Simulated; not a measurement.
## zigzag graphene nanoribbon (N = 10, H edges): bands by functional and under strain

Wanted: the relaxed geometry and the bands of the zigzag graphene nanoribbon (N = 10, H edges).

Method: DFT PBE, plane waves, PAW; relaxation of a wire's period, in the first sound run; inputs show where later runs differ.

## 1. The starting structure

The cell holds 22 atoms: 2 H and 20 C. Cell: a = 29.020 Å, b = 7.000 Å, c = 2.460 Å, α = 90.0°, β = 90.0°, γ = 90.0°. Vacuum lies along a and b. The structure's axis is c.

## 2. The relaxed wire

Band widths follow the bond lengths, so the wire is relaxed first. The atoms and the third cell vector are free; the box across stays fixed as vacuum. Moments are seeded so that a magnetic state can form if it lies lower. A Fermi-Dirac smearing is set since the result may be a metal. The pressure printed is a third of the stress's trace over the whole box, vacuum included; only the stress along the axis is relaxed.

Input file input.yaml:

```yaml
crystal:
  lattice:
    - [29.02, 0.0, 0.0]
    - [0.0, 7.0, 0.0]
    - [0.0, 0.0, 2.4595121467]
  atoms:
    - { symbol: H, position: [0.120606478, 0.5, 0.0] }
    - { symbol: C, position: [0.157477602, 0.5, 0.0], spin: 0.5 }
    - { symbol: C, position: [0.255341144, 0.5, 0.0] }
    - { symbol: C, position: [0.304272915, 0.5, 0.0] }
    - { symbol: C, position: [0.402136458, 0.5, 0.0] }
    - { symbol: C, position: [0.451068229, 0.5, 0.0] }
    - { symbol: C, position: [0.548931771, 0.5, 0.0] }
    - { symbol: C, position: [0.597863542, 0.5, 0.0] }
    - { symbol: C, position: [0.695727085, 0.5, 0.0] }
    - { symbol: C, position: [0.744658856, 0.5, 0.0] }
    - { symbol: C, position: [0.842522398, 0.5, 0.0], spin: 0.5 }
    - { symbol: H, position: [0.879393522, 0.5, 0.0] }
    - { symbol: C, position: [0.181943487, 0.5, 0.5] }
    - { symbol: C, position: [0.230875258, 0.5, 0.5] }
    - { symbol: C, position: [0.328738801, 0.5, 0.5] }
    - { symbol: C, position: [0.377670572, 0.5, 0.5] }
    - { symbol: C, position: [0.475534114, 0.5, 0.5] }
    - { symbol: C, position: [0.524465886, 0.5, 0.5] }
    - { symbol: C, position: [0.622329428, 0.5, 0.5] }
    - { symbol: C, position: [0.671261199, 0.5, 0.5] }
    - { symbol: C, position: [0.769124742, 0.5, 0.5] }
    - { symbol: C, position: [0.818056513, 0.5, 0.5] }
magnetization:
  spin_polarized: true
kpoints:
  mp_grid: { grid: [1, 1, 33] }
scf:
  occupations: { method: fermi_dirac, width: 0.05 }
hamiltonian:
  xc: pbe
relax:
  cell: { fix: [a, b, alpha, beta, gamma] }
  max_steps: 60
```

Run with:

```sh
> dft run input.yaml --threads 4 --pin off --max-ram 16384MiB --backend cpu --events-out ev --progress --plain --runs-dir out
```

Numbers of over 12 decimals in the logs are rounded to 6 here.

The log of the run:

```text
Engine: dft, aarch64-unknown-linux-gnu
Pseudopotentials: kind: paw
Pseudopotential: H, paw, valence charge 1, recommended cutoff 420 eV (normal), H.paw
Pseudopotential: C, paw, valence charge 4, recommended cutoff 420 eV (normal), C.paw
Functional definition: PBE
  parameter kappa = 0.804
  parameter beta = 0.066725
  exchange = pbe_x(kappa = kappa, mu = beta*pi^2/3)
  correlation = pbe_c(beta = beta)
Crystal: 22 atoms, lattice volume = 499.625 Å³
Basis set: ecut = 420 eV, 9707 PW (Γ), exchange–correlation on 400×96×36 points (8 copies of the dense FFT grid, shifted against one another)
Bands: 64, of which v1, the nominal top of the filled ones, is band 41 counted from 1 (40 counted from 0)
Symmetry: 8 space group operations
Space group: Pmmm (ITA 47), of the structure as read, at distance tolerance 7.9e-5 Å
Magnetic group: BNS 47.249 (UNI 347), of the structure as read, at distance tolerance 7.9e-5 Å
k-points: 17 of 33
Non-local potential: H, projectors of the file, l = 0: 2, l = 1: 1
Non-local potential: C, projectors of the file, l = 0: 2, l = 1: 2, l = 2: 1
PAW form: soft (Blöchl's): semilocal exchange-correlation on the pseudo side does not see the compensation charge
PAW one-centre angular grid: H, 110 points (default); XC on 64 Gauss nodes
PAW one-centre angular grid: C, 110 points (default); XC on 64 Gauss nodes
Initial density: superposition of atomic densities (neutral atoms: chi_scale 0, normalization atom)
Starting moments: Σ|m| = 1 μB on 2 of 22 sites
Initial wavefunctions: pseudopotential atomic-orbital guess
Functional: x = pbe(κ = 0.804, μ = 0.219515), c = pbe(β = 0.066725)
SCF iter   1: F=—  HF=-5062.658992 eV  |F-HF|=—  |Δ(HF+E_count)|=         —  Δρ=4.19e-2 (↑3.96e-2 ↓4.19e-2)  dr2=3.14e1  dr2_m=6.74e-2  M=0.518 μB ∫|m|=0.688 μB  β_m=0.30  ethr=3.10e-3  ⟨swp⟩=9.4  Hψ=12237  notcnv=0  defer=186
preconditioner: auto → LDOS  [metal: Δε(μ)=0.041 eV  Ē_g=16.276 eV  σ=0.050 eV  W_gap=0.20  n_scr=70 (ndim 8)  ℏωp=15.0 eV  f_vac=0.520  D(μ)=0.88/eV (n_scr^D=4)]
spin=Collinear: LDOS preconditioning applied to the charge; magnetization (m = ρ↑ − ρ↓) channel mixes plain (no charge-response kernel on spin).
SCF iter   2: F=—  HF=-5053.983971 eV  |F-HF|=—  |Δ(HF+E_count)|=    8.68e0  Δρ=2.57e-2 (↑2.42e-2 ↓2.57e-2)  dr2=1.08e1  dr2_m=3.66e-2  M=0.522 μB ∫|m|=0.704 μB  β_m=0.30  ethr=3.10e-3  ⟨swp⟩=3.2  Hψ=4378  notcnv=0  defer=529
SCF iter   3: F=—  HF=-5049.993046 eV  |F-HF|=—  |Δ(HF+E_count)|=    3.99e0  Δρ=5.48e-3 (↑5.48e-3 ↓5.24e-3)  dr2=2.19e-1  dr2_m=2.05e-2  M=0.518 μB ∫|m|=0.706 μB  β_m=0.30  ethr=3.10e-3  ⟨swp⟩=3.7  Hψ=3704  notcnv=0  defer=528
SCF iter   4: F=—  HF=-5050.023602 eV  |F-HF|=—  |Δ(HF+E_count)|=   3.06e-2  Δρ=2.63e-3 (↑2.60e-3 ↓2.63e-3)  dr2=3.41e-2  dr2_m=1.11e-2  M=0.529 μB ∫|m|=0.730 μB  β_m=1.00  ethr=2.67e-4  ⟨swp⟩=4.4  Hψ=3860  notcnv=0  defer=513
SCF iter   5: F=—  HF=-5050.054632 eV  |F-HF|=—  |Δ(HF+E_count)|=   3.10e-2  Δρ=6.78e-4 (↑6.78e-4 ↓6.59e-4)  dr2=3.20e-3  dr2_m=6.30e-4  M=0.546 μB ∫|m|=0.793 μB  β_m=1.00  ethr=4.16e-5  ⟨swp⟩=2.3  Hψ=3034  notcnv=0  defer=513
SCF iter   6: F=—  HF=-5050.058336 eV  |F-HF|=—  |Δ(HF+E_count)|=   3.70e-3  Δρ=3.29e-4 (↑3.29e-4 ↓2.64e-4)  dr2=5.69e-4  dr2_m=1.57e-4  M=0.554 μB ∫|m|=0.834 μB  β_m=1.00  ethr=3.91e-6  ⟨swp⟩=2.1  Hψ=3107  notcnv=0  defer=513
SCF iter   7: F=—  HF=-5050.059286 eV  |F-HF|=—  |Δ(HF+E_count)|=   9.49e-4  Δρ=1.33e-4 (↑1.33e-4 ↓1.09e-4)  dr2=5.36e-5  dr2_m=4.41e-5  M=0.557 μB ∫|m|=0.858 μB  β_m=1.00  ethr=6.94e-7  ⟨swp⟩=2.2  Hψ=3199  notcnv=0  defer=513
SCF iter   8: F=—  HF=-5050.059422 eV  |F-HF|=—  |Δ(HF+E_count)|=   1.36e-4  Δρ=6.34e-5 (↑6.03e-5 ↓6.34e-5)  dr2=1.09e-5  dr2_m=1.27e-5  M=0.559 μB ∫|m|=0.871 μB  β_m=1.00  ethr=6.53e-8  ⟨swp⟩=2.0  Hψ=3315  notcnv=0  defer=513
SCF iter   9: F=—  HF=-5050.059547 eV  |F-HF|=—  |Δ(HF+E_count)|=   1.25e-4  Δρ=3.14e-5 (↑3.14e-5 ↓2.81e-5)  dr2=1.03e-6  dr2_m=3.81e-6  M=0.560 μB ∫|m|=0.879 μB  β_m=0.30  ethr=1.33e-8  ⟨swp⟩=2.0  Hψ=3074  notcnv=0  defer=513
Mixer restart at iter 9: flushing history
spin-set hold released at iteration 9 (site moments contracting): the magnetisation degrees of freedom join the quasi-Newton model from the next iteration; the mixer history was flushed
SCF iter  10: F=—  HF=-5050.059596 eV  |F-HF|=—  |Δ(HF+E_count)|=   4.92e-5  Δρ=2.70e-5 (↑2.70e-5 ↓2.52e-5)  dr2=4.51e-7  dr2_m=3.00e-6  M=0.560 μB ∫|m|=0.880 μB  β_m=0.65  ethr=1.25e-9  ⟨swp⟩=2.0  Hψ=3052  notcnv=0  defer=513
SCF iter  11: F=—  HF=-5050.059650 eV  |F-HF|=—  |Δ(HF+E_count)|=   5.34e-5  Δρ=1.25e-5 (↑1.25e-5 ↓1.13e-5)  dr2=2.91e-8  dr2_m=6.44e-7  M=0.561 μB ∫|m|=0.886 μB  β_m=0.82  ethr=5.50e-10  ⟨swp⟩=3.0  Hψ=4128  notcnv=0  defer=513
SCF iter  12: F=—  HF=-5050.059651 eV  |F-HF|=—  |Δ(HF+E_count)|=   1.13e-6  Δρ=6.48e-6 (↑2.98e-6 ↓6.48e-6)  dr2=1.81e-7  dr2_m=8.39e-8  M=0.561 μB ∫|m|=0.888 μB  β_m=0.81  ethr=3.55e-11  ⟨swp⟩=4.8  Hψ=6865  notcnv=0
SCF iter  13: F=—  HF=-5050.059651 eV  |F-HF|=—  |Δ(HF+E_count)|=   1.59e-7  Δρ=2.44e-6 (↑2.44e-6 ↓1.39e-6)  dr2=9.60e-8  dr2_m=4.36e-9  M=0.561 μB ∫|m|=0.889 μB  β_m=0.63  ethr=3.55e-11  ⟨swp⟩=2.0  Hψ=7490  notcnv=0
SCF iter  14: F=—  HF=-5050.059651 eV  |F-HF|=—  |Δ(HF+E_count)|=   1.33e-8  Δρ=3.89e-7 (↑3.59e-7 ↓3.89e-7)  dr2=1.22e-9  dr2_m=4.45e-10  M=0.561 μB ∫|m|=0.890 μB  β_m=0.61  ethr=3.55e-11  ⟨swp⟩=4.0  Hψ=5656  notcnv=0
SCF iter  15: F=-5050.059651 eV  HF=-5050.059651 eV  |F-HF|=4.85e-10  |Δ(HF+E_count)|=  8.45e-10  Δρ=1.90e-7 (↑1.74e-7 ↓1.90e-7)  dr2=9.80e-11  dr2_m=1.19e-10  M=0.561 μB ∫|m|=0.890 μB  ethr=1.49e-12  ⟨swp⟩=2.6  Hψ=3977  notcnv=0
SCF 1 converged in 15 iterations: F = -5050.059651 eV  dr2 = 9.80e-11
  greatest PAW one-centre occupation: 0.678 electrons in one spin orbital (limit 2), on the C atom at site 10 (counted from 0), in its partial waves of l = 0
relax step   1: F+E_penalty+E_count = -5050.05965109 eV  Δ(F+E_penalty+E_count) = +0.000e0 eV  max|allowed force component| = 1.621e0 eV/Å  Δτ_max = 0.0000 Å  P = +0.828 GPa  Ω = 499.625 Å³  fix = [a, b, alpha, beta, gamma]  reactions: a +1.752, b +0.114 GPa  (15 SCF iters, dr2 threshold 1.00e-7 eV, accepted)
Crystal: 22 atoms, lattice volume = 500.471 Å³
Basis set: ecut = 420 eV, 9735 PW (Γ), exchange–correlation on 400×96×36 points (8 copies of the dense FFT grid, shifted against one another)
Initial density: handed on by an earlier stage of this run
Starting moments: Σ|m| = 1 μB on 2 of 22 sites; this step starts from the density that it was given
Initial wavefunctions: those handed on with the density
[...]
relax step   6: F+E_penalty+E_count = -5050.12355851 eV  Δ(F+E_penalty+E_count) = -8.796e-5 eV  max|allowed force component| = 1.071e-3 eV/Å  Δτ_max = 0.0004 Å  P = +0.045 GPa  Ω = 500.679 Å³  energy of the carried Pulay correction = +7.502e-5 eV  fix = [a, b, alpha, beta, gamma]  reactions: a +0.002, b +0.133 GPa  (5 SCF iters, dr2 threshold 6.54e-9 eV, accepted)
iter 1 solved again at ethr=4.27e-7 eV; its pass at ethr=3.10e-3 eV (dr2=3.51e-4 eV) is discarded
SCF iter   1: F=—  HF=-5050.123591 eV  |F-HF|=—  |Δ(HF+E_count)|=         —  Δρ=7.68e-7 (↑7.68e-7 ↓7.62e-7)  dr2=3.38e-9  dr2_m=2.06e-10  M=0.543 μB ∫|m|=0.861 μB  β_m=0.30  ethr=4.27e-7  ⟨swp⟩=12.6  Hψ=25374  notcnv=0  defer=40
eigensolver tolerance schedule: the retry pair's looser diagonalisation over-reported the residual by 103800.85 of it (diagonalisation noise at an unbounded share of the residual, at the tolerance the schedule requests for it); recorded, not acted on — ethr = c·dr2/N_el stays at c = 1.0e-1
preconditioner: auto → LDOS  [metal: Δε(μ)=0.244 eV  Ē_g=14.346 eV  σ=0.050 eV  W_gap=0.50  n_scr=70 (ndim 8)  ℏωp=15.0 eV  f_vac=0.579  D(μ)=0.75/eV (n_scr^D=4)]
spin=Collinear: LDOS preconditioning applied to the charge; magnetization (m = ρ↑ − ρ↓) channel mixes plain (no charge-response kernel on spin).
SCF iter   2: F=—  HF=-5050.123475 eV  |F-HF|=—  |Δ(HF+E_count)|=   1.16e-4  Δρ=4.84e-7 (↑4.84e-7 ↓4.58e-7)  dr2=1.14e-9  dr2_m=1.36e-10  M=0.543 μB ∫|m|=0.861 μB  β_m=0.30  ethr=4.12e-12  ⟨swp⟩=4.0  Hψ=5868  notcnv=0  defer=28
SCF iter   3: F=—  HF=-5050.123475 eV  |F-HF|=—  |Δ(HF+E_count)|=  4.37e-10  Δρ=3.56e-7 (↑3.56e-7 ↓3.36e-7)  dr2=5.12e-10  dr2_m=9.80e-11  M=0.543 μB ∫|m|=0.861 μB  β_m=0.65  ethr=1.39e-12  ⟨swp⟩=1.0  Hψ=1781  notcnv=0  defer=28
SCF iter   4: F=-5050.123475 eV  HF=-5050.123475 eV  |F-HF|=3.64e-12  |Δ(HF+E_count)|=  6.45e-10  Δρ=8.90e-8 (↑6.64e-8 ↓8.90e-8)  dr2=6.04e-11  dr2_m=1.73e-11  M=0.543 μB ∫|m|=0.861 μB  ethr=1.00e-12  ⟨swp⟩=2.3  Hψ=6959  notcnv=0
SCF 7 converged in 4 iterations: F = -5050.123475 eV  dr2 = 6.04e-11
relax step   7: F+E_penalty+E_count = -5050.12347488 eV  Δ(F+E_penalty+E_count) = +8.363e-5 eV  max|allowed force component| = 1.087e-3 eV/Å  Δτ_max = 0.0000 Å  P = +0.044 GPa  Ω = 500.679 Å³  fix = [a, b, alpha, beta, gamma]  reactions: a +0.002, b +0.133 GPa  stress off target by 1.29e-3 GPa on what of the cell is left free  SCF on the basis re-selected at this cell (its energy is not comparable with the rows above)  (4 SCF iters)
basis re-selected at this cell: Δ(F+E_penalty+E_count) = +8.363e-5 eV, ΔP = -0.000 GPa vs the last step (what re-selecting the basis moved, of the pressure what is left beyond the Pulay correction that the steps carried, after the strain that the cell walked since its last selection, with what the two solves' SCF thresholds leave and, on support functions, any second-order correction that the steps lacked; it is no m [...]
SCF converged after 4 iterations
Magnetization: 0.5427 μB (41.2713 up, 40.7287 down)
Absolute magnetization: 0.8614 μB (∫|ρ↑−ρ↓|, with the PAW one-centre terms)
Spin contamination: 0.0112 ħ² per cell (⟨S²⟩ above its minimum at these occupations)
Per-site moments (μB) at R_I (Å): [(-0.00210478, 0.450503), (0.054575, 0.450503), (-0.010601, 0.586082), (0.00993337, 0.586711), (-0.00232834, 0.586882), (0.00119469, 0.586935), (0.00119469, 0.586935), (-0.00232834, 0.586882), (0.00993337, 0.586711), (-0.010601, 0.586082), (0.054575, 0.450503), (-0.00210478, 0.450503), (-0.022414, 0.580908), (0.028653, 0.586082), (-0.00505945, 0.586711), (0.00388354, 0.586882), (-0.00055186, 0.586935), (-0.00055186, 0.586935), (0.00388354, 0.586882), (-0.00505945, 0.586711), (0.028653, 0.586082), (-0.022414, 0.580908)]
Free energy (F): -5050.123475 eV
Harris-Foulkes:  -5050.123475 eV  (|F-HF|=3.64e-12)
Internal energy: -5050.117115 eV  (E = F + TS)
E sigma→0 (E₀):  -5050.120295 eV
Entropy (-TS):   -0.006360 eV (-0.289 meV/atom)
Fermi energy:    -0.058880 eV
--- Per-component energies (eV) ---
  E_band       = -743.559309
  E_kinetic    = 1842.142286
  E_local      = -19358.228322  (includes V_loc(G=0)·N_el)
  E_nonlocal   = 549.341251
  E_hartree    = 8785.002356
  E_xc         = -976.478129
  E_vxc        = -1209.528127  (∫ρ·V_xc dr)
  E_paw        = -1987.861710  (= ΣΔE_a)
  E_vpaw       = -137.288947  (= ΣTr[D̂ρ^β])
  E_aug_tail   = -0.002600  (compensation charges beyond the density's cutoff)
  E_ewald      = 6095.967753
  E_smearing   = -0.006360  (= −TS)
  E_closure    = 0.000000  (closes the sum)
  Σ components = -5050.123475   (vs F -5050.123475, Δ=0.00e0)
--- Forces (eV/Å), atoms counted from 1 ---
  atom   1  H      0.00059134     0.00000000    -0.00000000
  atom   2  C     -0.00082230     0.00000000     0.00000000
  atom   3  C     -0.00108670     0.00000000    -0.00000000
  atom   4  C      0.00098455    -0.00000000     0.00000000
  atom   5  C     -0.00070574    -0.00000000     0.00000000
  atom   6  C      0.00064990     0.00000000    -0.00000000
  atom   7  C     -0.00064990    -0.00000000     0.00000000
  atom   8  C      0.00070574     0.00000000    -0.00000000
  atom   9  C     -0.00098455     0.00000000    -0.00000000
  atom  10  C      0.00108670    -0.00000000     0.00000000
  atom  11  C      0.00082230    -0.00000000     0.00000000
  atom  12  H     -0.00059134    -0.00000000     0.00000000
  atom  13  C      0.00006435    -0.00000000     0.00000000
  atom  14  C      0.00076574     0.00000000    -0.00000000
  atom  15  C     -0.00093002    -0.00000000     0.00000000
  atom  16  C      0.00078308     0.00000000    -0.00000000
  atom  17  C     -0.00062103     0.00000000    -0.00000000
  atom  18  C      0.00062103    -0.00000000     0.00000000
  atom  19  C     -0.00078308    -0.00000000     0.00000000
  atom  20  C      0.00093002     0.00000000    -0.00000000
  atom  21  C     -0.00076574    -0.00000000     0.00000000
  atom  22  C     -0.00006435     0.00000000    -0.00000000
  max |Σ_I F_I| component: 1.22e-19 eV/Å
--- Stress (GPa, compression-positive) ---
        0.001533       0.000000       0.000000
        0.000000       0.133075      -0.000000
        0.000000      -0.000000      -0.001288
  P = ⅓ Tr σ = 0.0444 GPa (0.444 kbar)
--- Relaxed structure (5 steps of the walk, 5 accepted, 2 SCFs on fresh bases) ---
  F+E_penalty+E_count = -5050.12347488 eV   max|allowed force component| = 1.087e-3 eV/Å   (the final SCF, on the basis selected at the relaxed cell)
  cell:  # Å, volume = 500.6794 Å³
    - [29.02, 0, 0]
    - [0, 7.0, 0]
    - [0, 0, 2.464701]
  atoms:
    - { symbol: H, position: [0.119186, 0.5, 0.0] }
    - { symbol: C, position: [0.156820, 0.5, 0] }
    - { symbol: C, position: [0.254362, 0.5, 0] }
    - { symbol: C, position: [0.303631, 0.5, 0.0] }
    - { symbol: C, position: [0.401778, 0.5, 0] }
    - { symbol: C, position: [0.450922, 0.5, 0] }
    - { symbol: C, position: [0.549078, 0.5, 0.0] }
    - { symbol: C, position: [0.598222, 0.5, 0.0] }
    - { symbol: C, position: [0.696369, 0.5, 0.0] }
    - { symbol: C, position: [0.745638, 0.5, 0] }
    - { symbol: C, position: [0.843180, 0.5, 0] }
    - { symbol: H, position: [0.880814, 0.5, 0.0] }
    - { symbol: C, position: [0.180305, 0.5, 0.500000] }
    - { symbol: C, position: [0.229996, 0.5, 0.500000] }
    - { symbol: C, position: [0.328103, 0.5, 0.500000] }
    - { symbol: C, position: [0.377278, 0.5, 0.500000] }
    - { symbol: C, position: [0.475432, 0.5, 0.500000] }
    - { symbol: C, position: [0.524568, 0.5, 0.500000] }
    - { symbol: C, position: [0.622722, 0.5, 0.500000] }
    - { symbol: C, position: [0.671897, 0.5, 0.500000] }
    - { symbol: C, position: [0.770004, 0.5, 0.500000] }
    - { symbol: C, position: [0.819695, 0.5, 0.500000] }
```

Wall time 2.6 min (4 threads of Arm Neoverse V1, shared host); peak memory 1.7 GiB.

The steps of the relaxation:

```csv
step,energy less that of the first step (eV),largest force component (eV/Å),pressure (GPa),volume (Å³)
1,0.0000,1.6213,0.83,499.63
2,-0.0507,0.7358,0.28,500.47
3,-0.0628,0.0293,0.09,500.51
4,-0.0626,0.0073,0.02,500.74
5*,-0.0638,0.0071,0.02,500.74
6,-0.0639,0.0011,0.04,500.68
7*,-0.0638,0.0011,0.04,500.68
```

Relaxation steps marked * repeat the geometry before them on a plane-wave basis chosen anew for their cell, so energy and pressure can jump there.

Forces are held to the 8 operations that the run works with; a distortion that breaks them can't arise in this run.

```csv
cell as run,before,after,change
c (Å),2.460,2.465,+0.2 %
```

The atoms that moved most (Å, along periodic axes as changes of fractional coordinates times the final cell, across vacuum about the mean position):

```csv
atom,dx,dy,dz,length
C22,0.048,0.000,0.000,0.048
C13,-0.048,0.000,0.000,0.048
H12,0.041,0.000,0.000,0.041
H1,-0.041,0.000,0.000,0.041
C3,-0.028,0.000,0.000,0.028
C10,0.028,0.000,0.000,0.028
C21,0.026,0.000,0.000,0.026
C14,-0.026,0.000,0.000,0.026
```

Numbers from this step:

* energy at zero smearing: -5050.1203 eV
* total moment: 0.5427 μB
* absolute moment: 0.8614 μB
* cell length along the wire: 2.465 Å

The cell's length comes to 2.465 Å with an absolute moment of 0.86 μB a cell.

[end of part 1 of 4]

[Logs are printed without paths, hosts, clocks, repeated set-up lines and the standing remarks that a program may print on its own settings, such as how far it seeks lower states.]

[Hosts, paths, dates, database ids (printed as entryN), source tags and the programs' standing remarks are cut or masked in the printed files.]
